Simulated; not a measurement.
# Simulated STM of H-type CrSeTe, 2 layers, 3R stacking, part 3 of 3

What would an STM show on H-type CrSeTe, 2 layers, 3R stacking at several biases?

Plane-wave DFT, r2SCAN-D4, built-in PAW (the session's first sound run).

So far. Step 2 (Relaxing the slab): The lattice constant a goes from 3.450 to 3.340 Å.

## 3. Band densities for the images (continued)

Level of this step: plane-wave DFT, r2SCAN-D4, built-in PAW; Tersoff-Hamann images.

Band density in the ca plane at fractional y = 0.667, with atoms of Te and Se and Cr within 0.2 Å of it.

Ten steps, logarithmic in the rise over the least value, from '0' (0.0 Å⁻³) to '9' (2.4 Å⁻³), each cell a mean:
```
22222222222222222223432222222223333333333333
22222222222222222223432222222223333333333333
22222222222222222223332222222222333333333332
22222222222222222223322233322222233334553332
22222222222222222222223223332222223346875432
22222222222222222222223203432222223468997432
22222222222222222222223213332222223357986432
22222222222222222222222333322222223345764332
22222222222222222233332222222222333333443332
```
Columns run along c (16.0 Å, from fractional 0.11 to 0.71 of the cell), rows up along a (3.3 Å). Atoms in or near the plane, at fractional coordinates: Te at (0.32, 0.33), Se at (0.44, 0.33), Cr at (0.63, 0.33).

Band density in the ca plane at fractional y = 0.667, with atoms of Te and Se and Cr within 0.2 Å of it.

Ten even steps from '0' (-0.1 Å⁻³) to '9' (3.3 Å⁻³), each cell a mean:
```
00000000000000000000000000000000000000000000
00000000000000000000000000000000000000000000
00000000000000000000000000000000000000000000
00000000000000000000000000000000000000000011
00000000000000000000000000000000000000000134
00000000000000000000000000000000000000001389
00000000000000000000000000000000000000000267
00000000000000000000000000000000000000000122
00000000000000000000000000000000000000000000
```
Columns run along c (16.0 Å, from fractional 0.05 to 0.65 of the cell), rows up along a (3.3 Å). Atoms in or near the plane, at fractional coordinates: Te at (0.32, 0.33), Se at (0.44, 0.33), Cr at (0.63, 0.33).

Over the biases and setpoints the corrugation runs from 0.031 to 0.70 Å.

## 4. The same run with other settings

A run with a changed input: it repeats the earlier run that gave the images with kpoints.mp_grid.grid from [24, 24, 1] to [5, 5, 1]; its output block differs too.

input.yaml

```yaml
crystal:
  lattice:
    - [3.3400032057, 0.0, 0.0]
    - [-1.6700016029, 2.8925276249, 0.0]
    - [0.0, 0.0, 26.8895987993]
  atoms:
    - { symbol: Te, position: [0.3333333333, 0.6666666667, 0.3161073567] }
    - { symbol: Cr, position: [0.0, 0.0, 0.3811919406] }
    - { symbol: Se, position: [0.3333333333, 0.6666666667, 0.4364228856] }
    - { symbol: Te, position: [0.6666666667, 0.3333333333, 0.5634750548] }
    - { symbol: Cr, position: [0.3333333333, 0.6666666667, 0.6286219768] }
    - { symbol: Se, position: [0.6666666667, 0.3333333333, 0.6838926433] }
kpoints:
  mp_grid: { grid: [5, 5, 1] }
hamiltonian:
  xc: r2scan
  dispersion: d4
scf:
  occupations: { method: fermi_dirac, width: 0.05 }
  convergence: { dr2_threshold: 1.0e-09 }
  n_extra_bands: 13
efield:
  axis: 3
  dipole_correction: true
  ramp_position: 0.97
  ramp_width: 0.06
output:
  band_densities: [{ e_range: [-1.5, 0] }, { e_range: [0, 1.5] }]
  write_potential: true
  write_density: true
  volumetric_format: npy
```

Launch:

```console
$ dft run input.yaml --threads 4 --pin off --max-ram 6144MiB --backend cpu --events-out ev --progress --plain --runs-dir out
```

Numbers of over 12 decimals in the logs are rounded to 6 here.

The log of the run:

```text
[...]
Crystal: 6 atoms, lattice volume = 259.782 Å³
Basis set: ecut = 500 eV, 6495 PW (Γ), exchange–correlation on 100×100×800 points (64 copies of the dense FFT grid, shifted against one another)
Bands: 59, of which v1, the nominal top of the filled ones, is band 46 counted from 1 (45 counted from 0)
Symmetry: 6 space group operations
[...]
k-points: 5 of 25 (time reversal used)
[...]
SCF iter   1: F=—  HF=-31713.259910 eV  |F-HF|=—  |Δ(HF+E_count)|=         —  Δρ=1.45e-2  dr2=1.16e0  dr2_τ=4.32e-2  ethr=1.77e-3  p=0.002 e·Å  D=1.24e-3 V/Å  ΔV_dip=-0.03 eV  dr2_dipole=2.07e-1  V_vac-E_F(+/−)=4.35/4.38 eV  ⟨swp⟩=9.6  Hψ=1313  notcnv=0  defer=5
[...]
SCF iter  19: F=-31713.209247 eV  HF=-31713.209247 eV  |F-HF|=6.11e-10  |Δ(HF+E_count)|=  8.95e-10  Δρ=2.11e-7  dr2=4.26e-10  dr2_τ=3.57e-12  ethr=1.00e-12  p=-0.070 e·Å  D=-4.85e-2 V/Å  ΔV_dip=1.31 eV  dr2_dipole=2.23e-10  V_vac-E_F(+/−)=5.48/4.18 eV  ⟨swp⟩=3.0  Hψ=789  notcnv=0
SCF 1 converged in 19 iterations: F = -31713.209247 eV  dr2 = 4.26e-10
[...]
SCF converged after 19 iterations
[...]
Free energy (F): -31713.209247 eV
[...]
Internal energy: -31713.204030 eV  (E = F + TS)
E sigma→0 (E₀):  -31713.206638 eV
Entropy (-TS):   -0.005217 eV (-0.870 meV/atom)
Fermi energy:    3.309280 eV
Dipole field:    D = -0.048563 V/Å  (p = -0.069719 e·Å, saw-weighted, corrected)
Work function:   Φ+ = 5.4808 eV   Φ− = 4.1749 eV
[...]
--- Band table (eV; the first three rows and the last of 5) ---
  k-point 0: bands = [... 42 lower, 2.3986, 2.3986, 2.9246, 3.2191, 5.4111, 5.4111, 5.9014, 5.9014, ... 9 higher]
  k-point 1: bands = [... 42 lower, 1.8957, 2.1150, 2.5884, 2.9414, 4.2560, 4.5918, 4.8287, 4.8608, ... 9 higher]
  k-point 2: bands = [... 42 lower, 1.8992, 2.0921, 2.3641, 2.5111, 3.7772, 3.7810, 4.2352, 4.2421, ... 9 higher]
  k-point 4: bands = [... 42 lower, 1.1681, 1.6417, 2.5587, 3.0070, 3.4902, 3.9387, 4.1039, 4.5205, ... 9 higher]
--- Band densities, each state counted as filled ---
  window                                       electrons  max residual (eV)  cut levels
  e_range: [-1.5, 0]                            6.720000             2.2e-6           0
  e_range: [0, 1.5]                             7.680000             2.5e-4           0
```

Wall time 21 s (4 threads of Arm Neoverse N1, shared host); peak memory 1.1 GiB; 80 s of CPU time.

```csv
quantity,this run,earlier run,difference
dipole along the normal (e·Å),-0.06972,-0.06913,-5.9e-4
decay constant at -1.5 V (Å⁻¹),1.325,1.307,0.018
"corrugation at -1.5 V, setpoint from 2.5 Å (Å)",0.7082,0.6878,0.020
decay constant at +1.5 V (Å⁻¹),1.250,1.230,0.019
"corrugation at +1.5 V, setpoint from 2.5 Å (Å)",0.3167,0.2492,0.068
```

What moves beyond 0.01 in its unit (for the dipole 0.5 % and 5e-5 e·Å, for corrugations under 0.1 Å a tenth of their size): corrugation at +1.5 V, setpoint from 2.5 Å (+0.0675 Å), corrugation at -1.5 V, setpoint from 2.5 Å (+0.0204 Å), decay constant at +1.5 V (+0.0194 Å⁻¹), decay constant at -1.5 V (+0.0177 Å⁻¹) and dipole along the normal (-0.000588 e·Å).

The change shows in the results, which are not taken further.

## 5. A changed input: scf.lower_state_search = "off"

Another changed input: it repeats the earlier run that gave the images with scf.lower_state_search to off; its output block differs too.

input.yaml, as its differences from that of step 4:

```diff
@@ -13,3 +13,3 @@
 kpoints:
-  mp_grid: { grid: [5, 5, 1] }
+  mp_grid: { grid: [24, 24, 1] }
 hamiltonian:
@@ -21,2 +21,3 @@
   n_extra_bands: 13
+  lower_state_search: "off"
 efield:
```

The log of the run:

```text
[...]
Crystal: 6 atoms, lattice volume = 259.782 Å³
Basis set: ecut = 500 eV, 6495 PW (Γ), exchange–correlation on 100×100×800 points (64 copies of the dense FFT grid, shifted against one another)
Bands: 59, of which v1, the nominal top of the filled ones, is band 46 counted from 1 (45 counted from 0)
Symmetry: 6 space group operations
[...]
k-points: 61 of 576 (time reversal used)
[...]
SCF iter   1: F=-31712.006618 eV  HF=-31713.259330 eV  |F-HF|=1.25e0  |Δ(HF+E_count)|=         —  Δρ=1.41e-2  dr2=1.13e0  dr2_τ=4.23e-2  ethr=1.77e-3  p=0.002 e·Å  D=1.24e-3 V/Å  ΔV_dip=-0.03 eV  dr2_dipole=2.15e-1  V_vac-E_F(+/−)=4.38/4.41 eV  ⟨swp⟩=10.5  Hψ=16780  notcnv=0  defer=75
[...]
SCF iter  24: F=-31713.211967 eV  HF=-31713.211967 eV  |F-HF|=1.13e-10  |Δ(HF+E_count)|=  6.11e-10  Δρ=1.72e-7  dr2=1.05e-10  dr2_τ=2.10e-12  ethr=1.00e-12  p=-0.069 e·Å  D=-4.82e-2 V/Å  ΔV_dip=1.29 eV  dr2_dipole=2.89e-12  V_vac-E_F(+/−)=5.49/4.19 eV  ⟨swp⟩=3.4  Hψ=9177  notcnv=0
SCF 1 converged in 24 iterations: F = -31713.211967 eV  dr2 = 1.05e-10
[...]
SCF converged after 24 iterations
[...]
Free energy (F): -31713.211967 eV
[...]
Internal energy: -31713.206835 eV  (E = F + TS)
E sigma→0 (E₀):  -31713.209401 eV
Entropy (-TS):   -0.005133 eV (-0.855 meV/atom)
Fermi energy:    3.299616 eV
Dipole field:    D = -0.048153 V/Å  (p = -0.069131 e·Å, saw-weighted, corrected)
Work function:   Φ+ = 5.4855 eV   Φ− = 4.1907 eV
[...]
--- Band table (eV; the first three rows and the last of 61) ---
  k-point 0: bands = [... 42 lower, 2.3955, 2.3955, 2.9327, 3.2204, 5.4194, 5.4194, 5.8955, 5.8955, ... 9 higher]
  k-point 1: bands = [... 42 lower, 2.3655, 2.3735, 2.9389, 3.2110, 5.3291, 5.4065, 5.7978, 5.8829, ... 9 higher]
  k-point 2: bands = [... 42 lower, 2.2810, 2.3129, 2.9365, 3.1817, 5.1099, 5.3583, 5.5569, 5.7696, ... 9 higher]
  k-point 60: bands = [... 42 lower, 1.1631, 1.6105, 2.6799, 3.1150, 3.3610, 3.8014, 4.2580, 4.4133, ... 9 higher]
--- Band densities, each state counted as filled ---
  window                                       electrons  max residual (eV)  cut levels
  e_range: [-1.5, 0]                            6.013889             2.7e-6           0
  e_range: [0, 1.5]                             7.847222             4.8e-4           0
```

Wall time 3.7 min (4 threads); peak memory 1.9 GiB.

Tip height over the top atom over a1 and a2. Constant current at the density 5.057e-04 e/Å^3, sample bias -1.5 V.

Ten even steps from '_' (2.04 Å) to '@' (2.73 Å):
```
--==========++++++**************++++++==========--
==============++++++++++++++++++++================
==================================================
==========------------------------================
++======------::::::::::::::------======++++++++++
++++====----::............::----====++++++******++
**++++==--::....______....::--==++++**************
**++++==--::..________..::--==++++****##########**
****++==--::..______..::--==++****################
****++==--::..____..::--==++****####%%%%%%%%%%####
##**++==--::......::--==++**####%%%%%%%%%%%%%%%%##
##**++==--::....::--==++**####%%%%%%@@@@@@%%%%%%##
##**++==--::::::--==++**####%%%%@@@@@@@@@@@@%%%%##
##**++==--------==++**####%%%%@@@@@@@@@@@@@@%%%%##
****++==------==++****##%%%%@@@@@@@@@@@@@@@@%%%%##
**++++==----==++++**##%%%%@@@@@@@@@@@@@@@@@@%%%%##
**++==========++**####%%%%@@@@@@@@@@@@@@@@%%%%####
**++========++****##%%%%@@@@@@@@@@@@@@@@@@%%%%##**
++==========++**####%%%%@@@@@@@@@@@@@@@@%%%%####**
++========++++**####%%%%@@@@@@@@@@@@@@%%%%####**++
==========++****####%%%%%%@@@@@@@@%%%%%%####****++
==========++****####%%%%%%%%%%%%%%%%%%####****++==
==========++****######%%%%%%%%%%%%######****++====
----======++++****##################****++++======
----======++++********########********++++======--
```
Columns: a1 from 0 to 0.96; rows upwards: a2 from 0 to 0.96.

Tip height over the top atom over a1 and a2. Constant current at the density 2.179e-04 e/Å^3, sample bias +1.5 V.

Ten even steps from '0' (2.37 Å) to '9' (2.61 Å):
```
3333444444444444444443333
3333333333333333333333333
3333333333333333333333333
4433332222222222333344444
4433322111111122333444444
4433221100001122334455555
5433211000001123345555555
5433210000001233455666665
5433210000012334566677666
5433210000123345667777766
5433210001233456778888776
5433211112334567888888876
5433211123345678899998876
5433222233456788999998876
5433222334567889999998876
5433333345678899999998876
5433333456678999999998766
5433334556788999999988765
4433344566788999999887665
4433445567788999998877655
4333445567788888888776554
3333445566778888877665544
3333445566677777766655443
3333445556666666665554433
3333444555555555555444333
```
Columns: a1 from 0 to 0.96; rows upwards: a2 from 0 to 0.96.

```csv
quantity,this run,earlier run,difference
dipole along the normal (e·Å),-0.06913,-0.06913,-2.4e-12
decay constant at -1.5 V (Å⁻¹),1.307,1.307,-4.3e-10
"corrugation at -1.5 V, setpoint from 2.5 Å (Å)",0.6878,0.6878,1.4e-11
decay constant at +1.5 V (Å⁻¹),1.230,1.230,-3.7e-6
"corrugation at +1.5 V, setpoint from 2.5 Å (Å)",0.2492,0.2492,5.5e-6
```

Nothing in the table moves by 0.01 in its unit (for the dipole 0.5 % and 5e-5 e·Å).

## 6. What came out

```json
{
  "filled states, sample bias -1 V, setpoint the mean density at 2.5 Å": "corrugation 0.62 Å, highest over Se",
  "filled states, sample bias -1 V, setpoint the mean density at 4 Å": "corrugation 0.13 Å, highest over Se",
  "filled states, sample bias -1.5 V, setpoint the mean density at 2.5 Å": "corrugation 0.69 Å, highest over Se",
  "filled states, sample bias -1.5 V, setpoint the mean density at 4 Å": "corrugation 0.15 Å, highest over Se",
  "filled states, sample bias -2.5 V, setpoint the mean density at 2.5 Å": "corrugation 0.70 Å, highest over Se",
  "filled states, sample bias -2.5 V, setpoint the mean density at 4 Å": "corrugation 0.18 Å, highest over Se",
  "empty states, sample bias +1 V, setpoint the mean density at 2.5 Å": "corrugation 0.28 Å, highest over Se",
  "empty states, sample bias +1 V, setpoint the mean density at 4 Å": "corrugation 0.082 Å, highest over Se",
  "empty states, sample bias +1.5 V, setpoint the mean density at 2.5 Å": "corrugation 0.25 Å, highest over Se",
  "empty states, sample bias +1.5 V, setpoint the mean density at 4 Å": "corrugation 0.060 Å, highest over Se",
  "empty states, sample bias +2.5 V, setpoint the mean density at 2.5 Å": "corrugation 0.17 Å, highest over Se",
  "empty states, sample bias +2.5 V, setpoint the mean density at 4 Å": "corrugation 0.031 Å, highest over Se"
}
```

**Reading.** The bright spots lie over Se in the filled states and over Se in the empty states, with corrugations from 0.031 to 0.70 Å. Between 3 and 5 Å the density falls as exp(−2κz) with κ from 1.12 to 1.37 Å⁻¹, so the current drops by a factor of 9.4 to 15 per ångström. Biases count from the Fermi level of the run, which lies in the gap, so windows that don't reach a band edge give no image. The Tersoff-Hamann model takes an s-wave tip and leaves out forces between tip and sample. Images nearer than 3 Å are at the edge of what it can describe. The main runs have no spin polarisation; a magnetic state could lie lower and would change these results. Spin-orbit coupling is left out, which matters for the bands of elements this heavy.

[Logs are printed without paths, hosts, clocks, repeated set-up lines and the standing remarks that a program may print on its own settings, such as how far it seeks lower states.]

[Hosts, paths, dates, database ids (printed as entryN), source tags and the programs' standing remarks are cut or masked in the printed files.]
